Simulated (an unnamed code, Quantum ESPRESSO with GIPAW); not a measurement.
# Si8Li2S17: from melt to NMR spectrum

Wanted: shifts and quadrupolar couplings for each kind of site, and the spectra that follow. The system is a thiosilicate glass of 27 atoms, Si8Li2S17.

This is a report of a sequence of runs, with most program output left out.

### Step 1. Field gradients

Nuclei with spin above ½ feel the field gradient, which sets the width and offset of their lines. It is a ground-state property, so one SCF run gives it.

This step: DFT, PBE, plane waves, PAW, scalar-relativistic, field gradients; PAW set soft_1, on the relaxed atoms.

Contents of input.yaml:

```yaml
crystal:
  lattice:
    - [8.54582075, -0.33292636, 0.36678189]
    - [-0.33292636, 8.501792, 0.20509437]
    - [0.36678189, 0.20509437, 8.09259499]
  atoms:
    - { symbol: Si, position: [0.42915577, 0.49719506, 0.10080451] }
    - { symbol: Si, position: [0.14840901, 0.71078123, 0.37495587] }
    - { symbol: Si, position: [0.96155947, 0.35041278, 0.59238988] }
    - { symbol: Si, position: [0.42373311, 0.93746174, 0.57341231] }
    - { symbol: Si, position: [0.24046999, 0.19923683, 0.87235921] }
    - { symbol: Si, position: [0.96421763, 0.91136795, 0.0818542] }
    - { symbol: Si, position: [0.71215398, 0.20617843, 0.2345737] }
    - { symbol: Si, position: [0.83745127, 0.54922291, 0.94693694] }
[... 15 atom lines left out ...]
    - { symbol: S, position: [0.77595263, 0.47121611, 0.70961208] }
    - { symbol: S, position: [0.90528963, 0.3897899, 0.12949528] }
    - { symbol: S, position: [0.45210666, 0.13851182, 0.73504973] }
    - { symbol: S, position: [1.00313765, 0.75310879, 0.88533933] }
  symmetry: { detect: false }
kpoints:
  mp_grid: { grid: [2, 2, 2] }
scf:
  occupations: { method: fixed }
hamiltonian:
  xc: pbe
  pseudopotentials: { kind: paw, frozen_core: stored, paw: { folder: soft_1 } }
output:
  forces: true
  stress: true
  efg: { quadrupole_moments_barn: { Li: -0.0401, S: -0.0694 } }
  write_density: true
  write_potential: true
  elf: true
  volumetric_format: npy
```

Command:

```console
dft run input.yaml --threads 4 --pin off --max-ram 14336MiB --backend cpu --events-out ev --progress --plain --runs-dir out
```

The job ended after 14 s (4 threads of Arm Neoverse V1, shared host; peak memory 1.5 GiB; 53 s of CPU time).

The largest coupling is 27.3 MHz, on S15 (bridging Si-S-Si).

ELF in the ac plane at fractional y = 0.914, with atoms of Si and Li and S within 0.2 Å of it. It is the smooth field of the valence electrons, not physical close to the nuclei.

Ten even steps from '_' (0.00) to '@' (0.93), each cell a mean:
```
**==::........________++@@##__::++##**==----==**
++--..________________==@@@@..__--==--::....--++
==--..__________________----______....____..::==
--::..______________________________________::--
....______________......::::::::____________....
________________..::------======::______________
____..--==--::::--==++++++++++==--..____________
..==##%%%%##**++==--==****++++==::______________
--%%@@@@@@%%%%%%**----==++++--::____..__________
==%%@@##--++%%@@%%------====::..__--**::________
--##%%==__..##@@%%==--++**++--::__::**::________
..++%%##==++####**==++######****--__..____....__
__::**%%%%%%%%**--::++##%%##%%@@%%--____..----..
..__--**%%%%**--....++%%##**%%@@@@**..__--++++==
::____::----::____..**%%%%##%%@@@@++..__--****++
--..________________==%%@@@@@@@@##--____::++****
==..________________::**@@@@%%##--..____::==****
++--::::--::..________::++**==::........::++****
==++++++++==::__________........::--==++++++====
--**##****++--..__..__________::++########++--==
--++******++--..____________..==##%%%%####**----
======------::__________::____==##%%##****++====
```
Columns run along a (8.6 Å), rows up along c (8.1 Å). Atoms in or near the plane, at fractional coordinates: Si at (0.42, 0.57), Si at (0.96, 0.08), Li at (0.52, 0.93), S at (0.18, 0.51).

Valence density in the ac plane at fractional y = 0.914, with atoms of Si and Li and S within 0.2 Å of it. It is the smooth field of the valence electrons, not physical close to the nuclei.

Values in e/Å³, 12 rows by 16 columns, each cell a mean:
```
0.3 0.1 0.1 0.0 0.0 0.0 0.0 0.8 4.6 0.9 0.1 0.1 0.2 0.2 0.2 0.3
0.1 0.1 0.0 0.0 0.0 0.0 0.0 0.2 1.0 0.3 0.0 0.0 0.0 0.0 0.1 0.1
0.1 0.1 0.0 0.0 0.0 0.0 0.1 0.1 0.1 0.1 0.0 0.0 0.0 0.0 0.0 0.1
0.0 0.1 0.1 0.1 0.1 0.1 0.2 0.3 0.3 0.2 0.1 0.0 0.0 0.0 0.0 0.0
0.1 0.4 0.8 0.7 0.5 0.4 0.2 0.3 0.4 0.2 0.1 0.1 0.1 0.0 0.0 0.0
0.1 0.7 0.9 0.7 1.0 0.6 0.3 0.3 0.4 0.2 0.1 0.8 1.6 0.1 0.0 0.0
0.1 0.4 0.9 1.0 0.7 0.3 0.3 0.5 0.7 0.6 0.3 0.2 0.2 0.1 0.1 0.1
0.1 0.1 0.3 0.3 0.2 0.1 0.1 0.5 1.0 1.1 0.7 0.2 0.1 0.1 0.1 0.1
0.1 0.1 0.1 0.1 0.0 0.0 0.1 0.3 0.7 0.9 0.5 0.2 0.1 0.1 0.2 0.2
0.3 0.2 0.1 0.1 0.1 0.0 0.0 0.1 0.2 0.2 0.1 0.1 0.1 0.1 0.3 0.3
0.3 0.3 0.3 0.2 0.1 0.1 0.0 0.0 0.0 0.1 0.1 0.2 0.3 0.3 0.3 0.2
0.3 0.3 0.2 0.1 0.1 0.0 0.0 0.0 0.1 0.1 0.1 0.3 0.4 0.4 0.4 0.2
```
Columns run along a (8.6 Å), rows up along c (8.1 Å). Atoms in or near the plane, at fractional coordinates: Si at (0.42, 0.57), Si at (0.96, 0.08), Li at (0.52, 0.93), S at (0.18, 0.51).

### Step 2. The SCF step for GIPAW

The magnetic response is built on the occupied wave functions of its own program, converged tightly since errors pass straight into the currents.

A patched development version of Quantum ESPRESSO. The PAW files were made with ld1.x from the pslibrary 1.0.0 recipes, with GIPAW reconstruction switched on.

Contents of run_scf.py:

```
from ase import Atoms
from ase.calculators.espresso import Espresso, EspressoProfile

atoms = Atoms(
    ['Si', 'Si', 'Si', 'Si', 'Si', 'Si', 'Si', 'Si', 'Li', 'Li', 'S', 'S', 'S', 'S', 'S', 'S', 'S', 'S', 'S', 'S', 'S', 'S', 'S', 'S', 'S', 'S', 'S'],
    cell=[
        [8.54582075, -0.33292636, 0.36678189],
        [-0.33292636, 8.50179200, 0.20509437],
        [0.36678189, 0.20509437, 8.09259499],
    ],
    scaled_positions=[
        [0.42915577, 0.49719506, 0.10080451],
        [0.14840901, 0.71078123, 0.37495587],
        [0.96155947, 0.35041278, 0.59238988],
        [0.42373311, 0.93746174, 0.57341231],
        [0.24046999, 0.19923683, 0.87235921],
        [0.96421763, 0.91136795, 0.08185420],
        [0.71215398, 0.20617843, 0.23457370],
        [0.83745127, 0.54922291, 0.94693694],
        [0.74869090, 0.86929107, 0.53084540],
        [0.52141539, 0.89685442, 0.93401656],
        [0.17206020, 0.48192523, 0.49040094],
        [0.17641723, 0.06080280, 0.10489143],
        [-0.08506042, 0.75867015, 0.30842031],
        [0.03969696, 0.16228011, 0.73939407],
        [0.76859173, 0.04258558, 0.02793623],
        [0.32115478, 0.71293673, 0.17015020],
        [0.51164400, 0.74797862, 0.68886674],
        [0.83118601, 0.17441986, 0.46126895],
        [0.56827135, -0.02771965, 0.34196704],
        [0.47157640, 0.28973329, 0.24213176],
        [0.28340249, 0.44536318, 0.90443628],
        [0.18170529, 0.91433168, 0.51354814],
        [0.63676889, 0.65408336, 1.05142191],
        [0.77595263, 0.47121611, 0.70961208],
        [0.90528963, 0.38978990, 0.12949528],
        [0.45210666, 0.13851182, 0.73504973],
        [1.00313765, 0.75310879, 0.88533933],
    ],
    pbc=True,
)
atoms.calc = Espresso(
    profile=EspressoProfile(command='mpirun -np 4 pw.x -nk 2', pseudo_dir='./'),
    pseudopotentials={
        'Si': 'Si.pbe-n-kjpaw_psl.1.0.0-gipaw.UPF',
        'Li': 'Li.pbe-sl-kjpaw_psl.1.0.0-gipaw.UPF',
        'S': 'S.pbe-n-kjpaw_psl.1.0.0-gipaw.UPF',
    },
    input_data={
        'control': {'calculation': 'scf', 'prefix': 'x', 'outdir': './tmp/'},
        'system': {'ecutwfc': 50, 'ecutrho': 330, 'nbnd': 70, 'nosym': True},
        'electrons': {'conv_thr': 1.0e-09, 'mixing_beta': 0.7, 'electron_maxstep': 100},
    },
    kpts=(2, 2, 2),
    koffset=(1, 1, 1),
)
print('energy', atoms.get_potential_energy(), 'eV')
```

Command:

```console
python run_scf.py
```

Hardware: 4 MPI ranks.

### Step 3. GIPAW: job nmr

A weak, long-wave magnetic field induces currents, and the field that they make at each nucleus is its shielding.

Contents of nmr.in:

```
&inputgipaw
  job = 'nmr'
  prefix = 'x'
  tmp_dir = './tmp/'
  restart_mode = 'from_scratch'
  verbosity = 'low'
  q_gipaw = 0.01
  spline_ps = .true.
  conv_threshold = 1.0d-12
  use_nmr_macroscopic_shape = .false.
  pawproj(1) = .true.
  pawproj(2) = .true.
  pawproj(3) = .true.
/
```

Command:

```console
mpirun -np 4 gipaw.x -in nmr.in > nmr.out
```

This build of gipaw.x prints that it isn't audited and that its numbers are no references by themselves.

The f-sum rule, a check on cutoff and mesh, is missed by at most 0.066 electrons on its diagonal, or 0.002 an atom.

### Step 4. NMR parameters atom by atom

A spectrum shows classes of sites and no single atoms, so each atom is labelled by its neighbours.

To turn shieldings into shifts, lines fitted to measured solids are used. 7Li: δ = (88.02 − σ), zero at aqueous Li+, fitted to 7 measured sites in Li2CO3, Li2O, Li2S, Li2Si2O5, Li3PO4, LiF and SrLi2SiO4, with a scatter of 0.56 ppm (standard error over the points kept). Those crystals were relaxed in atoms and cell by the unnamed code on the PAW set used for this model (soft_1). The σ that goes into the line is σ_iso plus the shape term of a spherical sample, 8.1 ppm here. Of the shifts, all of 7Li (fitted from -0.65 to 2.8 ppm) lie beyond the fitted range, where the error can exceed the scatter.

The shieldings hold no macroscopic shape term. Neighbours count within bond cut-offs, each next neighbour once, also across a shared edge; Qn counts bridges to any network cation, and angles are those at anions between two network cations; modifiers count anions within a fixed reach (Li 2.6, Na and Ca 3.0, Sr 3.2, Ba 3.4, K 3.45 Å to O), and bonds to H stay out of an anion's mean; (×n) marks like atoms. Qn is a tetrahedron with n bridging anions; a number in brackets is a coordination number. C_Q is for 7Li and 33S.

```
atom       surroundings    further  mean bond (Å)  bridge angle (°)  σ_iso (ppm)  span (ppm)  δ_iso (ppm)  C_Q (MHz)   η_Q
 Si1                 Q4  next 4 Si          2.152               118        316.0       163.3            -          -     -
 Si2                 Q4  next 4 Si          2.144               112        311.4        94.6            -          -     -
 Si3                 Q4  next 4 Si          2.142               119        326.6        84.0            -          -     -
 Si4                 Q3  next 3 Si          2.145               117        319.0       145.5            -          -     -
 Si5                 Q4  next 4 Si          2.145               115        316.6        68.1            -          -     -
 Si6                 Q4  next 4 Si          2.163               107        303.3        64.7            -          -     -
 Si7              Si[5]  next 5 Si          2.261               120        396.3       208.2            -          -     -
 Si8                 Q4  next 4 Si          2.140               111        316.0        86.2            -          -     -
 Li9              Li[4]          -          2.501                 -        80.81        11.6        -0.91      0.152  0.55
Li10              Li[5]          -          2.597                 -        81.32         5.2        -1.42     -0.119  0.98
 S11   bridging Si-S-Si          -          2.140               117        445.9       230.9            -       23.8  0.81
 S12   bridging Si-S-Si          -          2.171               109        394.7       138.7            -       24.7  0.86
 S13   bridging Si-S-Si  near 1 Li          2.183               103        439.7       166.2            -       25.9  0.66
 S14   bridging Si-S-Si          -          2.126               121        462.5        35.2            -       23.3  0.96
 S15   bridging Si-S-Si  near 1 Li          2.209               110        265.3       447.2            -       27.3  0.64
 S16   bridging Si-S-Si  near 1 Li          2.158               121        332.3       273.2            -       23.9  0.89
 S17  non-bridging Si-S  near 2 Li          2.051                 -        457.7        69.1            -     -17.17  0.19
 S18   bridging Si-S-Si  near 1 Li          2.182               129        290.3       386.2            -       23.7  0.95
 S19   bridging Si-S-Si  near 1 Li          2.249               127        159.9       315.8            -     -19.22  0.91
 S20   bridging Si-S-Si          -          2.179               120        394.6       120.0            -      -23.7  0.91
 S21   bridging Si-S-Si          -          2.139               114        372.6       172.5            -       23.8  0.83
 S22   bridging Si-S-Si          -          2.144               109        377.7       153.0            -       22.0  0.87
 S23   bridging Si-S-Si  near 1 Li          2.131               115        465.1       208.9            -       22.9  0.68
 S24   bridging Si-S-Si          -          2.148               110        418.3       106.7            -       23.6  0.73
 S25   bridging Si-S-Si          -          2.187               115        294.3       365.1            -       25.5  0.75
 S26   bridging Si-S-Si  near 1 Li          2.184               116        409.4       149.2            -      -20.7  1.00
 S27   bridging Si-S-Si          -          2.160               106        375.1       102.3            -       24.0  0.82
```

Gathered by surroundings (P_Q = |C_Q| (1 + η²/3)^½):

```
nucleus       surroundings  atoms  scale  mean (ppm)     range (ppm)  mean P_Q (MHz)
   29Si                 Q4      6  σ_iso       315.0  303.3 to 326.6               -
   29Si                 Q3      1  σ_iso       319.0               -               -
   29Si              Si[5]      1  σ_iso       396.3               -               -
    7Li              Li[4]      1  δ_iso       -0.91               -           0.160
    7Li              Li[5]      1  δ_iso       -1.42               -           0.136
    33S   bridging Si-S-Si     16  σ_iso       368.6  159.9 to 465.1           26.18
    33S  non-bridging Si-S      1  σ_iso       457.7               -           17.28
```

Simulated spectrum: 7Li fast MAS, 23.5 T (388.9 MHz), central transition to second order, lines broadened by 1.2 ppm; rigid lattice, with dipolar and J couplings and satellite transitions left out.

δ (ppm), intensity and a bar:
```
     3.91       0.00 
     3.62       0.00 
     3.33       0.00 
     3.04       0.01 
     2.75       0.01 
     2.46       0.01 
     2.17       0.01 
     1.88       0.01 
     1.58       0.01 
     1.29       0.01 
     1.00       0.02 
     0.71       0.03 #
     0.42       0.05 #
     0.13       0.11 ###
    -0.16       0.24 #######
    -0.45       0.48 ##############
    -0.74       0.78 #######################
    -1.03       0.98 #############################
    -1.18       1.00 ##############################
    -1.32       0.97 #############################
    -1.62       0.75 #######################
    -1.91       0.46 ##############
    -2.20       0.23 #######
    -2.49       0.10 ###
    -2.78       0.05 #
    -3.07       0.03 #
    -3.36       0.02 
    -3.65       0.01 
    -3.94       0.01 
    -4.23       0.01 
    -4.53       0.01 
    -4.82       0.01 
    -5.11       0.01 
    -5.40       0.01 
    -5.69       0.00 
    -5.98       0.00 
    -6.25       0.00
```

Well-separated maxima, weaker and overlapping ones left out (ppm: height): -1.18: 1.00.

### Step 5. Summary of results

```json
{
 "non-bridging anions per network cation": "0.12",
 "29Si in Q4": "6 atoms, mean σ_iso 315.0 ppm",
 "29Si in Q3": "1 atom, mean σ_iso 319.0 ppm",
 "29Si, Si with 5 neighbours": "1 atom, mean σ_iso 396.3 ppm",
 "7Li, Li with 4 neighbours": "1 atom, mean δ_iso -0.91 ppm, mean P_Q 0.16 MHz",
 "7Li, Li with 5 neighbours": "1 atom, mean δ_iso -1.42 ppm, mean P_Q 0.14 MHz",
 "33S, bridging Si-S-Si": "16 atoms, mean σ_iso 368.6 ppm, mean P_Q 26.18 MHz",
 "33S, non-bridging Si-S": "1 atom, mean σ_iso 457.7 ppm, mean P_Q 17.28 MHz"
}
```

**Reading.** The 27 atoms fall into 7 classes of surroundings; 29Si covers σ_iso 303.3 to 396.3 ppm over Q4, Q3 and Si[5]. The mean 29Si shift (read from the shieldings) doesn't fall clearly at every step from Q3 to Q4 here (+4.0 ppm per bridge), as the usual order would have it; the classes hold few atoms. Over the 6 sites of class Q4, σ_iso rises with the mean bridging angle, by 1.6 ppm for each degree (correlation +0.89; few points, so a rough guide). Over the 16 sites of class bridging Si-S-Si, σ_iso falls with the mean bond length, by 21 ppm for each 0.01 Å (correlation -0.82). Not shown: 2 further runs without a result: gipaw.x (xc lda) stopped with an error; gipaw.x (xc lda) reached its time limit. A cell this small, quenched at 20 K/ps, samples local units but gives no reliable shares of them. Strain and the lack of motion tend to raise the couplings of tetrahedral and modifier sites above measured ones. The network was inherited from an oxide model and only relaxed after the swap, so homopolar bonds and edge-sharing tetrahedra are likely too rare. The k mesh (2×2×2, shifted) is coarse and was not converged for this cell.

[Logs are printed without paths, hosts, clocks, repeated set-up lines and the standing remarks that a program may print on its own settings, such as how far it seeks lower states.]

[Hosts, paths, dates, database ids (printed as entryN), source tags and the programs' standing remarks are cut or masked in the printed files.]

[Where a shifted k mesh is named, it is that of the shielding runs; field gradients and relaxations by the unnamed code can have run on the unshifted mesh.]

[This study's Quantum ESPRESSO runs used a patched development version (8.0dev).]
